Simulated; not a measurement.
# Stack of Ti2CCl2 MXene under Ti2CO2 MXene, unshifted in a perpendicular field, part 2 of 3

What dipole does a perpendicular field induce in the stack of Ti2CCl2 MXene under Ti2CO2 MXene, unshifted? A positive field points along +c.

Plane-wave DFT, PBE-D3(BJ), built-in PAW.

So far. Step 2 (Relaxing the slab): The lattice constant a goes from 3.100 to 3.091 Å.

## (3) Single point, field 0

A sawtooth potential applies the field, turning back in the middle of the vacuum. With the dipole correction the typed value is the field outside the slab. The induced dipole is small, so the SCF threshold is tight.

The cell differs from the one that the last finished run ended in (c 57.965 → 30.767 Å).

The input, input.yaml:

```yaml
crystal:
  lattice:
    - [3.0914568323, 0.0, 0.0]
    - [-1.5457284161, 2.6772801515, 0.0]
    - [0.0, 0.0, 30.7672739699]
  atoms:
    - { symbol: Cl, position: [0.3333333333, 0.6666666667, 0.292518603] }
    - { symbol: Ti, position: [0.6666666667, 0.3333333333, 0.3480029874] }
    - { symbol: C, position: [0.0, 0.0, 0.3842461599] }
    - { symbol: Ti, position: [0.3333333333, 0.6666666667, 0.4206926743] }
    - { symbol: Cl, position: [0.6666666667, 0.3333333333, 0.4755374051] }
    - { symbol: O, position: [0.3333333333, 0.6666666667, 0.5663658698] }
    - { symbol: Ti, position: [0.6666666667, 0.3333333333, 0.5952173925] }
    - { symbol: C, position: [0.0, 0.0, 0.6369266737] }
    - { symbol: Ti, position: [0.3333333333, 0.6666666667, 0.6789896536] }
    - { symbol: O, position: [0.6666666667, 0.3333333333, 0.707481397] }
kpoints:
  mp_grid: { grid: [18, 18, 1] }
  band_path:
    path: [[0, 0, 0], [0.5, 0, 0], [0.33333333, 0.33333333, 0], [0, 0, 0]]
    npoints: 16
hamiltonian:
  xc: pbe
  dispersion: d3bj
scf:
  occupations: { method: fermi_dirac, width: 0.02585 }
  convergence: { dr2_threshold: 1.0e-10 }
efield:
  axis: 3
  dipole_correction: true
  ramp_position: 0.97
  ramp_width: 0.06
  amplitude: 0
output:
  dos: { projected: true, e_range: [-6, 5] }
  bader: true
  write_potential: true
  write_density: true
  volumetric_format: npy
  elf: true
```

Command:

```bash
$ dft run input.yaml --threads 4 --pin off --max-ram 12288MiB --backend cpu --events-out ev --progress --plain --runs-dir out
```

Numbers of over 12 decimals in the logs are rounded to 6 here.

Log:

```text
[...]
Crystal: 10 atoms, lattice volume = 254.651 Å³
Basis set: ecut = 420 eV, 4963 PW (Γ)
Bands: 51, of which v1, the nominal top of the filled ones, is band 41 counted from 1 (40 counted from 0)
Symmetry: 6 space group operations
[...]
k-points: 37 of 324 (time reversal used)
[...]
SCF iter   1: F=—  HF=-13809.780760 eV  |F-HF|=—  |Δ(HF+E_count)|=         —  Δρ=1.85e-2  dr2=2.89e1  ethr=1.77e-3  p=-0.060 e·Å  D=-4.29e-2 V/Å  ΔV_dip=1.32 eV  dr2_dipole=1.12e1  V_vac-E_F(+/−)=6.46/5.14 eV  ⟨swp⟩=7.3  Hψ=8199  notcnv=0  defer=5
efield: sawtooth ramp at fractional position 0.9700 (set: `efield.ramp_position`, or a place that a band, a saddle search or an elastic batch's reference lends), width 0.0600; the density the first Hamiltonian is built on has a dipole p = -0.060 e·Å; the dipole correction subtracts the counter field D = -4.29e-2 V/Å, which shifts the + side's vacuum level by +1.32 eV against the − side's; the planar-averaged density in the ramp window peaks in size at 9.8e-6 e/Å³
[...]
SCF iter   2: F=—  HF=-13809.396103 eV  |F-HF|=—  |Δ(HF+E_count)|=   3.85e-1  Δρ=6.47e-3  dr2=9.59e-1  ethr=1.77e-3  p=-0.109 e·Å  D=-7.72e-2 V/Å  ΔV_dip=2.38 eV  dr2_dipole=5.32e-1  V_vac-E_F(+/−)=6.37/4.00 eV  ⟨swp⟩=2.0  Hψ=3175  notcnv=0  defer=52
[...]
SCF iter  20: F=-13809.314776 eV  HF=-13809.314776 eV  |F-HF|=9.09e-12  |Δ(HF+E_count)|=  2.73e-11  Δρ=3.94e-8  dr2=6.16e-12  ethr=1.00e-12  p=-0.045 e·Å  D=-3.17e-2 V/Å  ΔV_dip=0.98 eV  dr2_dipole=1.25e-13  V_vac-E_F(+/−)=5.32/4.34 eV  ⟨swp⟩=11.0  Hψ=5225  notcnv=0
SCF 1 converged in 20 iterations: F = -13809.314776 eV  dr2 = 6.16e-12
[...]
NSCF: frozen V_eff on 49 k-points
efield: sawtooth ramp at fractional position 0.9700 (kept from the solve that this one continues, or follows in the run), width 0.0600; the density the first Hamiltonian is built on has a dipole p = -0.045 e·Å; the dipole correction subtracts the counter field D = -3.17e-2 V/Å, which shifts the + side's vacuum level by +0.98 eV against the − side's; the planar-averaged density in the ramp window peaks in size at 2.5e-6 e/Å³
[...]
SCF converged after 20 iterations
Free energy (F): -13809.314776 eV
[...]
Internal energy: -13809.309545 eV  (E = F + TS)
E sigma→0 (E₀):  -13809.312161 eV
Entropy (-TS):   -0.005231 eV (-0.523 meV/atom)
Fermi energy:    3.390569 eV
Dipole field:    D = -0.031714 V/Å  (p = -0.044631 e·Å, saw-weighted, corrected)
Work function:   Φ+ = 5.3201 eV   Φ− = 4.3443 eV
Levels:          The Fermi level and band energies are counted from a zero that moves with the ramp; work functions are not
[...]
--- Band table (eV; the first three rows and the last of 37) ---
  k-point 0: bands = [... 37 lower, 2.0488, 2.8942, 2.8942, 3.3442, 3.3442, 3.4534, 3.5370, 3.5370, ... 6 higher]
  k-point 1: bands = [... 37 lower, 2.0965, 2.5158, 2.6408, 3.2955, 3.4166, 3.5128, 3.7178, 3.7959, ... 6 higher]
  k-point 2: bands = [... 37 lower, 1.8213, 2.1946, 2.2464, 3.0968, 3.6013, 3.6685, 3.7514, 4.1536, ... 6 higher]
  k-point 36: bands = [... 37 lower, 0.2206, 0.3210, 0.3852, 3.8257, 4.0451, 4.3099, 4.3958, 4.4273, ... 6 higher]
--- Bader charges: 10 sites ---
  site symbol  charge [e]  shift [e]
     0     Cl     -0.6382     0.0002
     1     Ti      1.6069     0.0002
     2      C     -1.9315     0.0001
     3     Ti      1.6118     0.0003
     4     Cl     -0.6230     0.0003
     5      O     -1.1515     0.0013
     6     Ti      1.9841     0.0009
     7      C     -1.7094     0.0009
     8     Ti      1.9895     0.0010
     9      O     -1.1389     0.0014
  estimated error of the sums over rays = 6.2e-4 e
```

The job ended after 39 s (4 threads of Intel Xeon Platinum 8375C at 2.90GHz (Ice Lake), shared host; peak memory 1 GiB).

Reading the cycles: dr2 is the Hartree energy of the density residual (eV), the measure of convergence; HF is the Harris–Foulkes estimate of the energy, which meets the free energy F at convergence.

This step gave:

```yaml
energy_at_zero_smearing: -13809.3122 eV
work_function_upper_face: 5.320 eV
work_function_lower_face: 4.344 eV
dipole_along_the_normal: -0.04463 e·Å
step_between_the_vacuum_levels: 0.9757 eV
```

Running mean over a fixed 2.7 Å (it still follows the layers) of the planar mean; the ramp of the sawtooth is left out. Table of electron's electrostatic potential energy less the Fermi level by z:

| z (Å) | electron's electrostatic potential energy less the Fermi level (eV) |
| --- | --- |
| 4 | 4.34 |
| 5 | 4.34 |
| 6 | 4.32 |
| 7 | 3.69 |
| 8 | -0.939 |
| 9 | -4.97 |
| 10 | -9.03 |
| 11 | -9.32 |
| 12 | -10.4 |
| 13 | -9.09 |
| 14 | -8.26 |
| 15 | -3.24 |
| 16 | -0.504 |
| 17 | -3.27 |
| 18 | -8.01 |
| 19 | -9.35 |
| 20 | -9.16 |
| 21 | -8.77 |
| 22 | -4.15 |
| 23 | 2.29 |
| 24 | 5.20 |
| 25 | 5.32 |
| 26 | 5.32 |
| 27 | 5.32 |

The density of states has structure finer than the step of the table below, so its rows give means over 0.2 eV, whole bins alone (the curve runs from -6 to 1.39 eV). Peaks (eV: height): -5.64: 14.5, -5.39: 14.4, -5.28: 17.4, -4.81: 18.4, -4.43: 17.5, -3.33: 18.2, 1.20: 14.4.

Density of states against energy, zero at the Fermi level; means over each step:

energy (eV), density of states (states/eV a cell) and a bar:
```
     -5.8        8.4 ###################
     -5.6        8.5 ###################
     -5.4       12.6 ##############################
     -5.2        9.1 #####################
     -5.0       10.2 ########################
     -4.8       11.4 ###########################
     -4.6        6.5 ##############
     -4.4        9.5 ######################
     -4.2        9.0 #####################
     -4.0        6.5 ##############
     -3.8        6.7 ###############
     -3.6        4.9 ##########
     -3.4       10.0 #######################
     -3.2        8.1 ##################
     -3.0        5.3 ###########
     -2.8        4.3 #########
     -2.6        3.8 #######
     -2.4        3.4 ######
     -2.2        5.2 ###########
     -2.0        2.9 #####
     -1.8        2.0 ###
     -1.6        1.9 ##
     -1.4        2.2 ###
     -1.2        2.1 ###
     -1.0        1.4 #
     -0.8        1.4 #
     -0.6        1.7 ##
     -0.4        1.2 #
     -0.2        1.0 
      0.0        2.4 ####
      0.2        6.6 ###############
      0.4        5.4 ############
      0.6        3.0 #####
      0.8        2.8 #####
      1.0        5.4 ###########
      1.2       10.7 #########################
```

Projected DOS per atom over height of the atomic layer and energy from the Fermi level. Layers: Cl Ti C Ti Cl O Ti C Ti O from below.

Values in states/eV, 22 rows by 10 columns, each cell a mean:
```
0.10 0.94 0.04 0.85 0.09 0.25 3.88 0.24 3.98 0.25
0.08 0.75 0.05 0.68 0.07 0.06 0.87 0.09 0.82 0.06
0.07 0.70 0.04 0.65 0.07 0.12 0.89 0.10 0.86 0.11
0.09 0.99 0.04 0.97 0.09 0.32 1.60 0.14 1.51 0.33
0.04 0.47 0.03 0.46 0.04 0.01 0.04 0.00 0.03 0.01
0.07 0.59 0.07 0.58 0.07 0.00 0.01 0.01 0.00 0.00
0.06 0.50 0.07 0.50 0.06 0.03 0.04 0.10 0.03 0.03
0.05 0.39 0.05 0.39 0.05 0.17 0.10 0.39 0.10 0.17
0.03 0.32 0.04 0.32 0.04 0.20 0.17 0.50 0.17 0.19
0.04 0.22 0.04 0.23 0.04 0.18 0.25 0.60 0.25 0.18
0.13 0.06 0.12 0.06 0.13 0.49 0.56 1.80 0.56 0.50
0.18 0.13 0.30 0.12 0.19 0.30 0.39 1.10 0.39 0.31
0.25 0.32 0.74 0.31 0.27 0.31 0.38 0.97 0.39 0.37
0.55 0.75 1.65 0.73 0.59 0.59 0.48 0.89 0.45 0.51
0.80 1.08 2.29 1.06 0.85 0.38 0.36 0.62 0.36 0.38
1.45 0.82 1.41 0.86 1.45 0.04 0.02 0.02 0.01 0.03
1.53 0.65 1.19 0.69 1.69 0.82 0.16 0.13 0.16 0.70
0.99 0.27 0.41 0.28 0.96 2.12 0.47 0.35 0.50 2.35
0.73 0.14 0.12 0.16 0.77 2.81 1.09 0.70 1.15 2.99
1.40 0.24 0.13 0.23 1.19 1.88 0.87 0.76 0.74 1.59
1.94 0.42 0.37 0.39 1.76 1.37 0.60 0.33 0.77 1.79
1.44 0.37 0.36 0.34 1.37 1.42 0.66 0.43 0.79 1.62
```
Columns: height of the atomic layer (Å) from 9 to 21.8 (not evenly spaced); rows upwards: energy from the Fermi level (eV) from -5.96 to 1.33.

The electronic bands at the labelled points (eV, zero at the Fermi level):

```csv
point,band 38,band 39,band 40,band 41,band 42,band 43,band 44,band 45
Γ,-1.34,-0.50,-0.50,-0.05,-0.05,0.06,0.15,0.15
halfway,-2.59,-1.89,-1.64,-1.14,0.21,0.79,0.91,0.99
M,-2.60,-2.13,-2.06,-1.99,0.00,1.21,1.57,1.60
halfway,-3.24,-2.79,-2.43,-0.80,0.42,1.14,1.26,1.39
K,-3.17,-3.07,-3.01,0.44,0.65,0.92,1.01,1.04
halfway,-3.04,-2.50,-1.79,-0.51,0.01,0.31,1.17,1.26
Γ,-1.34,-0.50,-0.50,-0.05,-0.05,0.06,0.15,0.15
```

ELF in the ca plane at fractional y = 0.333, with atoms of Ti and Cl and O within 0.2 Å of it. It is the smooth field of the valence electrons, not physical close to the nuclei.

Values, 5 rows by 16 columns, each cell a mean:
```
0.35 0.32 0.21 0.79 0.83 0.17 0.14 0.44 0.30 0.23 0.51 0.75 0.25 0.01 0.00 0.00
0.38 0.21 0.34 0.63 0.78 0.28 0.14 0.37 0.30 0.13 0.63 0.70 0.37 0.02 0.00 0.00
0.35 0.30 0.22 0.78 0.82 0.17 0.16 0.44 0.29 0.22 0.51 0.74 0.26 0.01 0.00 0.00
0.43 0.44 0.15 0.35 0.33 0.09 0.53 0.22 0.54 0.39 0.15 0.22 0.04 0.00 0.00 0.00
0.44 0.44 0.14 0.33 0.31 0.09 0.55 0.21 0.55 0.39 0.13 0.20 0.04 0.00 0.00 0.00
```
Columns run along c (16.0 Å, from fractional 0.36 to 0.88 of the cell), rows up along a (3.1 Å). Atoms in or near the plane, at fractional coordinates: Cl at (0.48, 0.67), Ti at (0.60, 0.67), O at (0.71, 0.67).

Valence density in the ca plane at fractional y = 0.333, with atoms of Ti and Cl and O within 0.2 Å of it. It is the smooth field of the valence electrons, not physical close to the nuclei.

Values in e/Å³, 5 rows by 16 columns, each cell a mean:
```
1.8 0.3 0.2 1.1 0.9 0.1 0.2 2.7 0.6 0.2 1.0 1.2 0.0 0.0 0.0 0.0
5.0 0.2 0.3 1.2 1.1 0.1 0.4 7.6 1.6 0.1 2.5 3.7 0.1 0.0 0.0 0.0
1.9 0.3 0.2 1.1 0.9 0.1 0.2 2.8 0.7 0.2 1.0 1.3 0.0 0.0 0.0 0.0
0.4 0.5 0.4 0.3 0.2 0.0 0.3 0.3 0.4 0.4 0.4 0.1 0.0 0.0 0.0 0.0
0.4 0.5 0.4 0.3 0.2 0.0 0.3 0.3 0.4 0.4 0.4 0.1 0.0 0.0 0.0 0.0
```
Columns run along c (16.0 Å, from fractional 0.36 to 0.88 of the cell), rows up along a (3.1 Å). Atoms in or near the plane, at fractional coordinates: Cl at (0.48, 0.67), Ti at (0.60, 0.67), O at (0.71, 0.67).

Electrostatic potential energy in the ca plane at fractional y = 0.333, with atoms of Ti and Cl and O within 0.2 Å of it. With pseudopotentials it is smooth inside the atoms' cores, unlike the true potential.

Values in eV, 5 rows by 16 columns, each cell a mean:
```
  8   8   8   8   8   8   7   3 -17 -17   2   1 -16 -11   7   0
  8   8   8   8   8   8   7   3 -27 -28   3   3 -29 -24   6  -6
  8   8   8   8   8   8   7   3 -17 -17   2   1 -16 -12   7   0
  8   8   8   8   8   8   5  -2   1   1  -2  -7   2   5   8   5
  8   8   8   8   8   8   5  -1   1   1  -2  -7   2   5   8   5
```
Columns run along c (16.0 Å, from fractional 0.06 to 0.58 of the cell; values clipped at the 3rd and 97th percentile), rows up along a (3.1 Å). Atoms in or near the plane, at fractional coordinates: Ti at (0.35, 0.67), Cl at (0.48, 0.67).

The work function of the upper face is 5.32 eV.

## (4) Single point, field 0.03 V/Å

input.yaml: that of step 3 with these lines changed.

```diff
@@ -32,6 +32,4 @@
   ramp_width: 0.06
-  amplitude: 0
+  amplitude: 0.03
 output:
-  dos: { projected: true, e_range: [-6, 5] }
-  bader: true
   write_potential: true
@@ -39,2 +37 @@
   volumetric_format: npy
-  elf: true
```

Log:

```text
[...]
Crystal: 10 atoms, lattice volume = 254.651 Å³
Basis set: ecut = 420 eV, 4963 PW (Γ)
Bands: 51, of which v1, the nominal top of the filled ones, is band 41 counted from 1 (40 counted from 0)
Symmetry: 6 space group operations
[...]
k-points: 37 of 324 (time reversal used)
[...]
k-point 0: bands = [... 37 lower, 2.0497, 2.8942, 2.8942, 3.3421, 3.3421, 3.4509, 3.5367, 3.5367, ... 6 higher]
  k-point 1: bands = [... 37 lower, 2.0973, 2.5157, 2.6407, 3.2934, 3.4145, 3.5102, 3.7175, 3.7957, ... 6 higher]
  k-point 2: bands = [... 37 lower, 1.8212, 2.1953, 2.2463, 3.0945, 3.5991, 3.6659, 3.7512, 4.1535, ... 6 higher]
  k-point 36: bands = [... 37 lower, 0.2183, 0.3204, 0.3872, 3.8229, 4.0448, 4.3084, 4.3930, 4.4285, ... 6 higher]
[key lines of the parts left out:]
SCF converged after 19 iterations
Free energy (F): -13809.313725 eV
Fermi energy:    3.389154 eV
Dipole field:    D = -0.018061 V/Å  (p = -0.025417 e·Å, saw-weighted, corrected)
```

It took 25 s on 4 threads; peak memory 0.97 GiB; 95 s of CPU time.

The dipole is -0.0254 e·Å, 0.0192 e·Å from its value without field.

## (5) Atoms held, field -0.03 V/Å

input.yaml: that of step 4 with these lines changed.

```diff
@@ -32,3 +32,3 @@
   ramp_width: 0.06
-  amplitude: 0.03
+  amplitude: -0.03
 output:
```

Log:

```text
[...]
Crystal: 10 atoms, lattice volume = 254.651 Å³
Basis set: ecut = 420 eV, 4963 PW (Γ)
Bands: 51, of which v1, the nominal top of the filled ones, is band 41 counted from 1 (40 counted from 0)
Symmetry: 6 space group operations
[...]
k-points: 37 of 324 (time reversal used)
[...]
k-point 0: bands = [... 37 lower, 2.0479, 2.8943, 2.8943, 3.3462, 3.3462, 3.4559, 3.5374, 3.5374, ... 6 higher]
  k-point 1: bands = [... 37 lower, 2.0957, 2.5159, 2.6409, 3.2977, 3.4187, 3.5153, 3.7180, 3.7962, ... 6 higher]
  k-point 2: bands = [... 37 lower, 1.8214, 2.1938, 2.2466, 3.0989, 3.6034, 3.6710, 3.7516, 4.1538, ... 6 higher]
  k-point 36: bands = [... 37 lower, 0.2228, 0.3217, 0.3833, 3.8285, 4.0453, 4.3115, 4.3984, 4.4261, ... 6 higher]
[key lines of the parts left out:]
SCF converged after 17 iterations
Free energy (F): -13809.316403 eV
Fermi energy:    3.391918 eV
Dipole field:    D = -0.045371 V/Å  (p = -0.063850 e·Å, saw-weighted, corrected)
```

It took 23 s on 4 threads; peak memory 0.96 GiB.

The dipole is -0.0638 e·Å, -0.0192 e·Å from its value without field.

## (6) Single point, field 0.15 V/Å

input.yaml: that of step 5 with these lines changed.

```diff
@@ -32,3 +32,3 @@
   ramp_width: 0.06
-  amplitude: -0.03
+  amplitude: 0.15
 output:
```

Log:

```text
[...]
Crystal: 10 atoms, lattice volume = 254.651 Å³
Basis set: ecut = 420 eV, 4963 PW (Γ)
Bands: 51, of which v1, the nominal top of the filled ones, is band 41 counted from 1 (40 counted from 0)
Symmetry: 6 space group operations
[...]
k-points: 37 of 324 (time reversal used)
[...]
k-point 0: bands = [... 37 lower, 2.0532, 2.8939, 2.8939, 3.3331, 3.3331, 3.4401, 3.5353, 3.5353, ... 6 higher]
  k-point 1: bands = [... 37 lower, 2.1004, 2.5154, 2.6401, 3.2840, 3.4053, 3.4993, 3.7165, 3.7946, ... 6 higher]
  k-point 2: bands = [... 37 lower, 1.8206, 2.1981, 2.2455, 3.0849, 3.5896, 3.6547, 3.7504, 4.1526, ... 6 higher]
  k-point 36: bands = [... 37 lower, 0.2085, 0.3176, 0.3951, 3.8109, 4.0438, 4.3016, 4.3815, 4.4332, ... 6 higher]
[key lines of the parts left out:]
SCF converged after 20 iterations
Free energy (F): -13809.315286 eV
Fermi energy:    3.382773 eV
Dipole field:    D = 0.036539 V/Å  (p = 0.051421 e·Å, saw-weighted, corrected)
```

Wall time 25 s (4 threads); peak memory 0.98 GiB; 98 s of CPU time.

The dipole is 0.0514 e·Å, 0.0961 e·Å from its value without field.

## (7) Single point, field 0.25 V/Å

input.yaml: that of step 6 with these lines changed.

```diff
@@ -32,3 +32,3 @@
   ramp_width: 0.06
-  amplitude: 0.15
+  amplitude: 0.25
 output:
```

Log:

```text
[...]
Crystal: 10 atoms, lattice volume = 254.651 Å³
Basis set: ecut = 420 eV, 4963 PW (Γ)
Bands: 51, of which v1, the nominal top of the filled ones, is band 41 counted from 1 (40 counted from 0)
Symmetry: 6 space group operations
[...]
k-points: 37 of 324 (time reversal used)
[...]
k-point 0: bands = [... 37 lower, 2.0560, 2.8937, 2.8937, 3.3247, 3.3247, 3.4302, 3.5341, 3.5341, ... 6 higher]
  k-point 1: bands = [... 37 lower, 2.1030, 2.5151, 2.6396, 3.2753, 3.3967, 3.4892, 3.7157, 3.7937, ... 6 higher]
  k-point 2: bands = [... 37 lower, 1.8202, 2.2003, 2.2448, 3.0759, 3.5809, 3.6443, 3.7497, 4.1519, ... 6 higher]
  k-point 36: bands = [... 37 lower, 0.1994, 0.3153, 0.4018, 3.8000, 4.0429, 4.2955, 4.3709, 4.4373, ... 6 higher]
[key lines of the parts left out:]
SCF converged after 21 iterations
Free energy (F): -13809.323628 eV
Fermi energy:    3.376417 eV
Dipole field:    D = 0.082017 V/Å  (p = 0.115422 e·Å, saw-weighted, corrected)
```

It took 27 s on 4 threads; peak memory 0.96 GiB.

The dipole is 0.115 e·Å, 0.160 e·Å from its value without field.

## (8) Single point, field -0.25 V/Å

input.yaml: that of step 7 with these lines changed.

```diff
@@ -32,4 +32,6 @@
   ramp_width: 0.06
-  amplitude: 0.25
+  amplitude: -0.25
 output:
+  dos: { projected: true, e_range: [-6, 5] }
+  bader: true
   write_potential: true
@@ -37 +39,2 @@
   volumetric_format: npy
+  elf: true
```

Log:

```text
[...]
Crystal: 10 atoms, lattice volume = 254.651 Å³
Basis set: ecut = 420 eV, 4963 PW (Γ)
Bands: 51, of which v1, the nominal top of the filled ones, is band 41 counted from 1 (40 counted from 0)
Symmetry: 6 space group operations
[...]
k-points: 37 of 324 (time reversal used)
[...]
--- Bader charges: 10 sites ---
  site symbol  charge [e]  shift [e]
     0     Cl     -0.6303     0.0002
     1     Ti      1.6103     0.0002
     2      C     -1.9315     0.0001
     3     Ti      1.6121     0.0003
     4     Cl     -0.6231     0.0003
     5      O     -1.1516     0.0013
     6     Ti      1.9836     0.0009
     7      C     -1.7097     0.0009
     8     Ti      1.9873     0.0010
     9      O     -1.1472     0.0014
  estimated error of the sums over rays = 6.3e-4 e
[key lines of the parts left out:]
SCF converged after 17 iterations
Free energy (F): -13809.345955 eV
Fermi energy:    3.399971 eV
Dipole field:    D = -0.145538 V/Å  (p = -0.204814 e·Å, saw-weighted, corrected)
```

Elapsed: 41 s, on 4 threads; peak memory 1 GiB.

The dipole is -0.205 e·Å, -0.160 e·Å from its value without field.

(Continued in part 3 of 3.)

[Logs are printed without paths, hosts, clocks, repeated set-up lines and the standing remarks that a program may print on its own settings, such as how far it seeks lower states.]

[Hosts, paths, dates, database ids (printed as entryN), source tags and the programs' standing remarks are cut or masked in the printed files.]

[Maps of the electrostatic potential energy from the program leave out the sawtooth potential of an applied field or a dipole correction, so their vacuum need not be flat; planar profiles and work functions include it.]

[The density of states shown here was stored with 400 of the rows of the run's finer table, so its peaks can read low, often by over a quarter, or be missed, and its means over a window can be off by a tenth or more.]
